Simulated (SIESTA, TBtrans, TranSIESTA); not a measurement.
# Green-function transport: 2 layers of W in Cu(100), on the host's in-plane sites (relaxed at zero bias, lead layers held), part 3 of 4

A study of how the conductance of 2 layers of W in Cu(100), on the host's in-plane sites (relaxed at zero bias, lead layers held) changes with the level of theory. The current runs along the third cell vector; the first and last atoms are layers of the leads.

SIESTA 5.4.2, TranSIESTA 5.4.2 and TBtrans 5.4.2; PBE, numerical atomic orbitals (DZP), PseudoDojo norm-conserving files converted to PSML; other levels are named step by step (the session's first sound run).

So far. Step 4 (Self-consistent junction, 0 V): The cycle met its tolerances with 104 electrons missing, so this case is not a sound solution and its transmission is not used. The charge balance is the check that shows it. Step 5 (The junction at zero bias, case periodic cell): Counted from each run's Fermi level, the end layer's on-site energies lie 0.016 eV from those of the bulk electrode, a small step on average.

In doubt: a PseudoDojo file used here is known to give poor structures and forces (steps 6, 7, 8), which bears on pressures, cells, forces and phonons.

## Step 6: Transmission at zero bias

This step: PBE, numerical atomic orbitals (DZP), PseudoDojo norm-conserving files converted to PSML; Hamiltonian of the periodic cell between leads' self-energies (TBtrans 5.4.2).

T(E) comes from the Green function of the saved Hamiltonian with both leads attached, energy by energy.

File TBT.fdf:

```
TS.Voltage 0 eV
TBT.HS DEV.TSHS
%block TBT.k
  20 0 0 0.0
  0 20 0 0.0
  0 0 1 0.0
%endblock TBT.k
%block TBT.Contour.line
  from -0.62 eV to 0.62 eV
  delta 0.04 eV
  method mid-rule
%endblock TBT.Contour.line
TBT.T.Bulk true
TBT.DOS.Gf true
TBT.T.Eig 0
TBT.Elecs.Eta 0.0001 eV
%include DEV.fdf
```

The run is started by

```bash
OMP_NUM_THREADS=1 mpirun -n 4 tbtrans TBT.fdf > periodic.tbt0.out
```

The program printed:

```text
[set-up: chosen lines alone; mixer, timer, moment and ruler lines and repeats of a warning are left out throughout]
                           *  WELCOME TO TBtrans  *
reinit: Reading from file TBT.fdf
reinit: System Label: DEV
tbt: Number of transport k-points = 202
tbt: Electronic temperature (reference)             =  300.0000 K
tbt: No applied bias
tbt:           >> Electrodes <<
tbt: >> Left
tbt:   Chemical shift                               =    0.000000 eV
tbt:   Electronic temperature                       =  300.000000 K
tbt:   Electrode self-energy imaginary Eta          =  0.1000E-03 eV
tbt: >> Right
tbt:   Chemical shift                               =    0.000000 eV
tbt:   Electronic temperature                       =  300.000000 K
tbt:   Electrode self-energy imaginary Eta          =  0.1000E-03 eV
ts:              >> TBtrans contour <<
 Left principal cell is perfect!
 Right principal cell is perfect!
Region (6): [A]-device
  [ 5 -- 10 ]
  [ 1 -- 4 ]
  [ 5 -- 8 ]
  [ 11 -- 14 ]
  [ 7 -- 10 ]
Region (3): [TRI] device region
tbt: [memory] sum of electrode and sparse: 5.363 MB
tbt: Estimated file size of DEV.TBT.nc: 6.437 MB
[...]
Currents (ensure entire Fermi function window):
Left -> Right, V [V] / I [A]:  0.00000     V /  0.00000     A
Left -> Right, V [V] / P [W]:  0.00000     V /  0.00000     W
```

Elapsed: 72 s, on 4 MPI ranks of Arm Neoverse V2, shared host; peak memory 0.18 GiB.

This step gave:

```yaml
transmission_at_the_fermi_level: 0.4409
open_channels_of_the_lead: 0.8922
conductance: 0.4410 G₀
conductance_per_area: 5.16e14 S/m²
thermopower: -0.8506 μV/K
```

One spin. Table of transmission by energy, zero at the Fermi level:

| energy (eV) | transmission |
| --- | --- |
| -0.600 | 0.402 |
| -0.560 | 0.407 |
| -0.520 | 0.399 |
| -0.480 | 0.394 |
| -0.440 | 0.391 |
| -0.400 | 0.402 |
| -0.360 | 0.398 |
| -0.320 | 0.392 |
| -0.280 | 0.398 |
| -0.240 | 0.402 |
| -0.200 | 0.405 |
| -0.160 | 0.411 |
| -0.120 | 0.433 |
| -0.080 | 0.438 |
| -0.040 | 0.440 |
| 0.000 | 0.441 |
| 0.040 | 0.443 |
| 0.080 | 0.445 |
| 0.120 | 0.448 |
| 0.160 | 0.441 |
| 0.200 | 0.445 |
| 0.240 | 0.429 |
| 0.280 | 0.418 |
| 0.320 | 0.421 |
| 0.360 | 0.435 |
| 0.400 | 0.466 |
| 0.440 | 0.470 |
| 0.480 | 0.473 |
| 0.520 | 0.473 |
| 0.560 | 0.478 |
| 0.600 | 0.484 |

At the mean Fermi level; k in fractions of b1, b2. Transmission by k, the first 40 of 202 rows:

| k1 | k2 | weight | t |
| --- | --- | --- | --- |
| -0.45 | 0 | 0.005 | 0.925 |
| -0.4 | 0 | 0.005 | 0.9707 |
| -0.35 | 0 | 0.005 | 0.4308 |
| -0.3 | 0 | 0.005 | 0.0796 |
| -0.25 | 0 | 0.005 | 0.497 |
| -0.2 | 0 | 0.005 | 0.9064 |
| -0.15 | 0 | 0.005 | 0.4863 |
| -0.1 | 0 | 0.005 | 0.3339 |
| -0.05 | 0 | 0.005 | 0.4154 |
| 0 | 0 | 0.0025 | 0.4978 |
| 0.5 | 0 | 0.0025 | 4.60e-9 |
| -0.45 | 0.05 | 0.005 | 0.5947 |
| -0.4 | 0.05 | 0.005 | 0.9136 |
| -0.35 | 0.05 | 0.005 | 0.4142 |
| -0.3 | 0.05 | 0.005 | 0.07836 |
| -0.25 | 0.05 | 0.005 | 0.4776 |
| -0.2 | 0.05 | 0.005 | 0.8998 |
| -0.15 | 0.05 | 0.005 | 0.4506 |
| -0.1 | 0.05 | 0.005 | 0.2938 |
| -0.05 | 0.05 | 0.005 | 0.3524 |
| 0 | 0.05 | 0.005 | 0.4154 |
| 0.05 | 0.05 | 0.005 | 0.3524 |
| 0.1 | 0.05 | 0.005 | 0.2938 |
| 0.15 | 0.05 | 0.005 | 0.4506 |
| 0.2 | 0.05 | 0.005 | 0.8998 |
| 0.25 | 0.05 | 0.005 | 0.4776 |
| 0.3 | 0.05 | 0.005 | 0.07836 |
| 0.35 | 0.05 | 0.005 | 0.4142 |
| 0.4 | 0.05 | 0.005 | 0.9136 |
| 0.45 | 0.05 | 0.005 | 0.5947 |
| 0.5 | 0.05 | 0.005 | 2.40e-12 |
| -0.45 | 0.1 | 0.005 | 0.09756 |
| -0.4 | 0.1 | 0.005 | 0.5591 |
| -0.35 | 0.1 | 0.005 | 0.3442 |
| -0.3 | 0.1 | 0.005 | 0.09002 |
| -0.25 | 0.1 | 0.005 | 0.3957 |
| -0.2 | 0.1 | 0.005 | 0.8717 |
| -0.15 | 0.1 | 0.005 | 0.3568 |
| -0.1 | 0.1 | 0.005 | 0.2429 |
| -0.05 | 0.1 | 0.005 | 0.2938 |

Mulliken DOS an atom, one spin over height of the atomic layer and energy from the Fermi level.

Ten even steps from '0' (0.01 states/eV) to '9' (1.62 states/eV), each cell a mean:
```
601106
501105
501105
901109
902209
601106
401104
402204
402204
301103
301103
301103
301103
301103
301103
301103
301103
301103
301103
301103
311113
301103
```
Columns: height of the atomic layer (Å) from 8.22 to 18.5 (not evenly spaced); rows upwards: energy from the Fermi level (eV) from -0.6 to 0.6.

One spin. Open channels of the lead against energy, zero at the Fermi level:

| energy (eV) | open channels of the lead |
| --- | --- |
| -0.600 | 0.832 |
| -0.560 | 0.852 |
| -0.480 | 0.862 |
| -0.440 | 0.862 |
| -0.360 | 0.882 |
| -0.320 | 0.882 |
| -0.240 | 0.882 |
| -0.200 | 0.852 |
| -0.160 | 0.852 |
| -0.080 | 0.892 |
| -0.040 | 0.912 |
| 0.000 | 0.892 |
| 0.040 | 0.892 |
| 0.080 | 0.892 |
| 0.160 | 0.912 |
| 0.200 | 0.912 |
| 0.240 | 0.912 |
| 0.320 | 0.952 |
| 0.360 | 0.952 |
| 0.440 | 0.952 |
| 0.480 | 0.952 |
| 0.560 | 0.972 |
| 0.600 | 0.972 |

One spin; device region. The density of states, device by energy, zero at the Fermi level; read off at these points:

energy (eV), density of states, device (states/eV) and a bar from the least value:
```
   -0.600       1.91 ##
   -0.560       1.75 #
   -0.520       2.37 #######
   -0.480       1.70 
   -0.440       1.70 
   -0.400       1.76 #
   -0.360       1.75 #
   -0.320       1.87 ##
   -0.280       1.83 #
   -0.240       1.89 ##
   -0.200       1.79 #
   -0.160       1.83 #
   -0.120       1.90 ##
   -0.080       1.83 #
   -0.040       1.96 ###
    0.000       1.79 #
    0.040       1.78 #
    0.080       1.79 #
    0.120       1.90 ##
    0.160       2.48 ########
    0.200       2.56 #########
    0.240       2.22 #####
    0.280       2.51 ########
    0.320       2.83 ############
    0.360       3.80 ######################
    0.400       4.57 ##############################
    0.440       3.23 ################
    0.480       2.52 #########
    0.520       2.53 #########
    0.560       2.55 #########
    0.600       2.79 ###########
```

The conductance is 0.441 G0. The layers next to the electrodes carry up to 9.2 times the density of states of their neighbours, as a mean over the energy window, which a clean join to the bulk electrodes would not give, so these densities of states aren't the junction's own. In two junctions of this kind that were run again with their own Hamiltonian in the electrode layers, the excess vanished and the conductance moved by 4 and 5 % (one of them with a smaller broadening too); single k-points can move more. By hand: With G0 = 2e²/h = 77.48 µS, G = 0.441 × 77.48 µS = 34.2 µS, a resistance of 29.3 kΩ a cell. Per area that is a resistance of 0.00194 Ω µm², or 0.985 fΩ m² once the contact resistance of the lead's 0.8969 channels (thermal mean) is taken off.

## Step 7: The junction at zero bias, case basis SZP, periodic cell

This step: PBE, numerical atomic orbitals (SZP), PseudoDojo norm-conserving files converted to PSML; periodic run of the junction (SIESTA 5.4.2).

Changed here: basis SZP, periodic cell. A smaller basis is cheaper as a rule and a larger one more complete; the conductance shows what that is worth. The electrode was run again at this level first.

File DEV.fdf:

```
SystemLabel DEV
NumberOfAtoms 14
NumberOfSpecies 2
%block ChemicalSpeciesLabel
  1 29 Cu
  2 74 W
%endblock ChemicalSpeciesLabel
LatticeConstant 1.0 Ang
%block LatticeVectors
  2.573869 0.000000 0.000000
  0.000000 2.573869 0.000000
  0.000000 0.000000 26.694099
%endblock LatticeVectors
AtomicCoordinatesFormat Ang
%block AtomicCoordinatesAndAtomicSpecies
  0.000000 0.000000 0.910000 1
  1.286934 1.286934 2.730000 1
  0.000000 0.000000 4.550000 1
  1.286934 1.286934 6.370000 1
  -0.000000 -0.000000 8.224796 1
  1.286934 1.286934 10.081338 1
  -0.000000 -0.000000 12.145020 2
  1.286934 1.286934 14.549066 2
  -0.000000 -0.000000 16.612731 1
  1.286934 1.286934 18.469309 1
  0.000000 0.000000 20.324099 1
  1.286934 1.286934 22.144099 1
  0.000000 0.000000 23.964099 1
  1.286934 1.286934 25.784099 1
%endblock AtomicCoordinatesAndAtomicSpecies
XC.Functional GGA
XC.Authors PBE
PAO.BasisSize SZP
PAO.EnergyShift 0.01 Ry
PAO.SplitNorm 0.15
Mesh.Cutoff 300 Ry
ElectronicTemperature 300 K
Spin non-polarized
MaxSCFIterations 200
SCF.MustConverge true
SCF.DM.Tolerance 0.0001
SCF.H.Tolerance 0.001 eV
SCF.Mixer.Method Pulay
SCF.Mixer.Weight 0.05
SCF.Mixer.History 10
WriteMullikenPop 1
%block kgrid.MonkhorstPack
  10 0 0 0.0
  0 10 0 0.0
  0 0 2 0.0
%endblock kgrid.MonkhorstPack
%block TS.Elecs
  Left
  Right
%endblock TS.Elecs
%block TS.Elec.Left
  HS ELEC.TSHS
  DM-init bulk
  chemical-potential Left
  semi-inf-direction -A3
  electrode-position 1
  bulk true
  Eta 0.0001 eV
  Out-of-core true
  tbt.Out-of-core false
%endblock TS.Elec.Left
%block TS.Elec.Right
  HS ELEC.TSHS
  DM-init bulk
  chemical-potential Right
  semi-inf-direction +A3
  electrode-position end -1
  bulk true
  Eta 0.0001 eV
  Out-of-core true
  tbt.Out-of-core false
%endblock TS.Elec.Right
%block TS.ChemPots
  Left
  Right
%endblock TS.ChemPots
%block TS.ChemPot.Left
  mu V/2
  contour.eq
    begin
      C-Left
      T-Left
    end
%endblock TS.ChemPot.Left
%block TS.Contour.C-Left
  part circle
  from -130.0 eV + V/2 to -10 kT + V/2
  points 40
  method g-legendre
%endblock TS.Contour.C-Left
%block TS.Contour.T-Left
  part tail
  from prev to inf
  points 10
  method g-fermi
%endblock TS.Contour.T-Left
%block TS.ChemPot.Right
  mu -V/2
  contour.eq
    begin
      C-Right
      T-Right
    end
%endblock TS.ChemPot.Right
%block TS.Contour.C-Right
  part circle
  from -130.0 eV - V/2 to -10 kT - V/2
  points 40
  method g-legendre
%endblock TS.Contour.C-Right
%block TS.Contour.T-Right
  part tail
  from prev to inf
  points 10
  method g-fermi
%endblock TS.Contour.T-Right
TS.Elecs.Neglect.Principal true
TS.Contours.Eq.Pole 2.5 eV
%block TS.Contours.nEq
  neq
%endblock TS.Contours.nEq
%block TS.Contour.nEq.neq
  part line
  from -|V|/2 - 5 kT to |V|/2 + 5 kT
  delta 0.02 eV
  method mid-rule
%endblock TS.Contour.nEq.neq
Diag.ParallelOverK true
SaveElectrostaticPotential true
DM.UseSaveDM true
SolutionMethod diagon
TS.HS.Save true
```

The run is started by

```bash
OMP_NUM_THREADS=1 mpirun -n 4 siesta DEV.fdf > szp.scf0.out
```

The program printed:

```text
[...]
initatomlists: Number of atoms, orbitals, and projectors:     14   182   280
siesta: k-grid: Number of k-points = 116
Attempting to read DM from file... Failed...
InitMesh: MESH = 30 x 30 x 288 = 259200
[...]
iscf     Eharris(eV)        E_KS(eV)     FreeEng(eV)     dDmax    Ef(eV) dHmax(eV)
[...]
scf:   26   -66020.925845   -66020.925836   -66020.940755  0.000113 -1.491442  0.002494
   scf:   27   -66020.925843   -66020.925839   -66020.940756  0.000036 -1.491950  0.001899
   scf:   28   -66020.925841   -66020.925840   -66020.940757  0.000014 -1.492006  0.001004
   scf:   29   -66020.925841   -66020.925841   -66020.940757  0.000011 -1.492049  0.000721
[...]
SCF Convergence by DM+H criterion
max |DM_out - DM_in|         :     0.0000105729
max |H_out - H_in|      (eV) :     0.0007205805
SCF cycle converged after 29 iterations
siesta:         Total =  -66020.925841
siesta:         Fermi =      -1.492049
Job completed
```

Elapsed: 37 s, on 4 MPI ranks; peak memory 0.8 GiB.

Counted from each run's Fermi level, the end layer's on-site energies lie 0.022 eV from those of the bulk electrode, a small step on average. The largest force on an atom between the electrode layers is 0.32 eV/Å.

## Step 8: Transmission at zero bias

This step: PBE, numerical atomic orbitals (SZP), PseudoDojo norm-conserving files converted to PSML; Hamiltonian of the periodic cell between leads' self-energies (TBtrans 5.4.2).

TBT.fdf is that of step 6.

The run is started by

```bash
OMP_NUM_THREADS=1 mpirun -n 4 tbtrans TBT.fdf > szp.tbt0.out
```

The program printed:

```text
[set-up: chosen lines alone; mixer, timer, moment and ruler lines and repeats of a warning are left out throughout]
                           *  WELCOME TO TBtrans  *
reinit: Reading from file TBT.fdf
reinit: System Label: DEV
tbt: Number of transport k-points = 202
tbt: Electronic temperature (reference)             =  300.0000 K
tbt: No applied bias
tbt:           >> Electrodes <<
tbt: >> Left
tbt:   Chemical shift                               =    0.000000 eV
tbt:   Electronic temperature                       =  300.000000 K
[...]
tbt:   Chemical shift                               =    0.000000 eV
tbt:   Electronic temperature                       =  300.000000 K
tbt:   Electrode self-energy imaginary Eta          =  0.1000E-03 eV
ts:              >> TBtrans contour <<
 Left principal cell is perfect!
 Right principal cell is perfect!
Region (6): [A]-device
  [ 5 -- 10 ]
  [ 1 -- 4 ]
  [ 5 -- 8 ]
  [ 11 -- 14 ]
  [ 7 -- 10 ]
Region (3): [TRI] device region
tbt: [memory] sum of electrode and sparse: 3.270 MB
tbt: Estimated file size of DEV.TBT.nc: 4.430 MB
[...]
Currents (ensure entire Fermi function window):
Left -> Right, V [V] / I [A]:  0.00000     V /  0.00000     A
Left -> Right, V [V] / P [W]:  0.00000     V /  0.00000     W
```

It took 26 s on 4 MPI ranks; peak memory 0.19 GiB.

One spin. Transmission against energy, zero at the Fermi level:

energy (eV), transmission and a bar from the least value:
```
   -0.600      0.387 ######################
   -0.560      0.382 ####################
   -0.520      0.410 ##############################
   -0.480      0.402 ###########################
   -0.440      0.407 #############################
   -0.400      0.400 ##########################
   -0.360      0.391 #######################
   -0.320      0.384 ####################
   -0.280      0.390 #######################
   -0.240      0.384 ####################
   -0.200      0.378 ##################
   -0.160      0.379 ###################
   -0.120      0.383 ####################
   -0.080      0.383 ####################
   -0.040      0.381 ###################
    0.000      0.378 ##################
    0.040      0.375 #################
    0.080      0.373 ################
    0.120      0.365 ##############
    0.160      0.368 ###############
    0.200      0.342 #####
    0.240      0.328 
    0.280      0.332 ##
    0.320      0.332 ##
    0.360      0.351 #########
    0.400      0.358 ###########
    0.440      0.370 ###############
    0.480      0.389 ######################
    0.520      0.392 #######################
    0.560      0.399 ##########################
    0.600      0.397 #########################
```

The conductance is 0.378 G0, 14 % under that of the case periodic cell. The layers next to the electrodes carry up to 3.1 times the density of states of their neighbours, as a mean over the energy window, which a clean join to the bulk electrodes would not give, so these densities of states aren't the junction's own. In two junctions of this kind that were run again with their own Hamiltonian in the electrode layers, the excess vanished and the conductance moved by 4 and 5 % (one of them with a smaller broadening too); single k-points can move more. Per area that is a resistance of 0.00226 Ω µm², or 1.32 fΩ m² once the contact resistance of the lead's 0.9071 channels (thermal mean) is taken off.

## Step 9: The junction at zero bias, case functional LDA, periodic cell

This step: LDA, numerical atomic orbitals (DZP), PseudoDojo norm-conserving files converted to PSML; periodic run of the junction (SIESTA 5.4.2).

Changed here: functional LDA, periodic cell. The functional moves the levels of the channel against the Fermi level. The electrode was run again at this level first.

Edit DEV.fdf of step 7 so:

```diff
@@ -30,5 +30,5 @@
 %endblock AtomicCoordinatesAndAtomicSpecies
-XC.Functional GGA
-XC.Authors PBE
-PAO.BasisSize SZP
+XC.Functional LDA
+XC.Authors PW92
+PAO.BasisSize DZP
 PAO.EnergyShift 0.01 Ry
```

The run is started by

```bash
OMP_NUM_THREADS=1 mpirun -n 4 siesta DEV.fdf > lda.scf0.out
```

The program printed:

```text
[...]
initatomlists: Number of atoms, orbitals, and projectors:     14   266   280
siesta: k-grid: Number of k-points = 116
Attempting to read DM from file... Failed...
InitMesh: MESH = 30 x 30 x 288 = 259200
[...]
iscf     Eharris(eV)        E_KS(eV)     FreeEng(eV)     dDmax    Ef(eV) dHmax(eV)
[...]
scf:   24   -65979.549893   -65979.549891   -65979.563825  0.000090 -1.789643  0.003287
   scf:   25   -65979.549891   -65979.549891   -65979.563826  0.000083 -1.789768  0.002385
   scf:   26   -65979.549890   -65979.549891   -65979.563827  0.000143 -1.789926  0.001423
   scf:   27   -65979.549890   -65979.549890   -65979.563827  0.000043 -1.790004  0.000799
[...]
SCF Convergence by DM+H criterion
max |DM_out - DM_in|         :     0.0000430476
max |H_out - H_in|      (eV) :     0.0007986451
SCF cycle converged after 27 iterations
siesta:         Total =  -65979.549890
siesta:         Fermi =      -1.790004
Job completed
```

Run time: 70 s. Hardware: 4 MPI ranks; peak memory 0.89 GiB.

Counted from each run's Fermi level, the end layer's on-site energies lie 0.019 eV from those of the bulk electrode, a small step on average.

## Step 10: Transmission at zero bias

This step: LDA, numerical atomic orbitals (DZP), PseudoDojo norm-conserving files converted to PSML; Hamiltonian of the periodic cell between leads' self-energies (TBtrans 5.4.2).

TBT.fdf is that of step 8.

The run is started by

```bash
OMP_NUM_THREADS=1 mpirun -n 4 tbtrans TBT.fdf > lda.tbt0.out
```

The program printed:

```text
[set-up: chosen lines alone; mixer, timer, moment and ruler lines and repeats of a warning are left out throughout]
                           *  WELCOME TO TBtrans  *
reinit: Reading from file TBT.fdf
reinit: System Label: DEV
tbt: Number of transport k-points = 202
tbt: Electronic temperature (reference)             =  300.0000 K
tbt: No applied bias
tbt:           >> Electrodes <<
tbt: >> Left
tbt:   Chemical shift                               =    0.000000 eV
tbt:   Electronic temperature                       =  300.000000 K
[...]
tbt:   Chemical shift                               =    0.000000 eV
tbt:   Electronic temperature                       =  300.000000 K
tbt:   Electrode self-energy imaginary Eta          =  0.1000E-03 eV
ts:              >> TBtrans contour <<
 Left principal cell is perfect!
 Right principal cell is perfect!
Region (6): [A]-device
  [ 5 -- 10 ]
  [ 1 -- 4 ]
  [ 5 -- 7 ]
  [ 11 -- 14 ]
  [ 8 -- 10 ]
Region (3): [TRI] device region
tbt: [memory] sum of electrode and sparse: 5.395 MB
tbt: Estimated file size of DEV.TBT.nc: 6.437 MB
[...]
Currents (ensure entire Fermi function window):
Left -> Right, V [V] / I [A]:  0.00000     V /  0.00000     A
Left -> Right, V [V] / P [W]:  0.00000     V /  0.00000     W
```

Elapsed: 72 s, on 4 MPI ranks; peak memory 0.2 GiB.

One spin. Table of transmission by energy, zero at the Fermi level:

| energy (eV) | transmission |
| --- | --- |
| -0.600 | 0.397 |
| -0.560 | 0.408 |
| -0.480 | 0.387 |
| -0.440 | 0.392 |
| -0.400 | 0.398 |
| -0.360 | 0.393 |
| -0.320 | 0.387 |
| -0.240 | 0.395 |
| -0.200 | 0.401 |
| -0.160 | 0.425 |
| -0.080 | 0.443 |
| -0.040 | 0.446 |
| 0.000 | 0.449 |
| 0.040 | 0.453 |
| 0.080 | 0.457 |
| 0.120 | 0.461 |
| 0.160 | 0.453 |
| 0.200 | 0.462 |
| 0.240 | 0.434 |
| 0.320 | 0.434 |
| 0.360 | 0.439 |
| 0.440 | 0.460 |
| 0.480 | 0.469 |
| 0.560 | 0.479 |
| 0.600 | 0.475 |

The conductance is 0.449 G0, 1.9 % over that of the case periodic cell. The layers next to the electrodes carry up to 5.9 times the density of states of their neighbours, as a mean over the energy window, which a clean join to the bulk electrodes would not give, so these densities of states aren't the junction's own. In two junctions of this kind that were run again with their own Hamiltonian in the electrode layers, the excess vanished and the conductance moved by 4 and 5 % (one of them with a smaller broadening too); single k-points can move more. Per area that is a resistance of 0.00190 Ω µm², or 0.950 fΩ m² once the contact resistance of the lead's 0.8971 channels (thermal mean) is taken off.

[end of part 3 of 4]

[Logs are printed without paths, hosts, clocks, repeated set-up lines and the standing remarks that a program may print on its own settings, such as how far it seeks lower states.]

[Hosts, paths, dates, database ids (printed as entryN), source tags and the programs' standing remarks are cut or masked in the printed files.]

[The hand estimate by Mott's formula is printed only where it lies within 25 % of the full integral.]
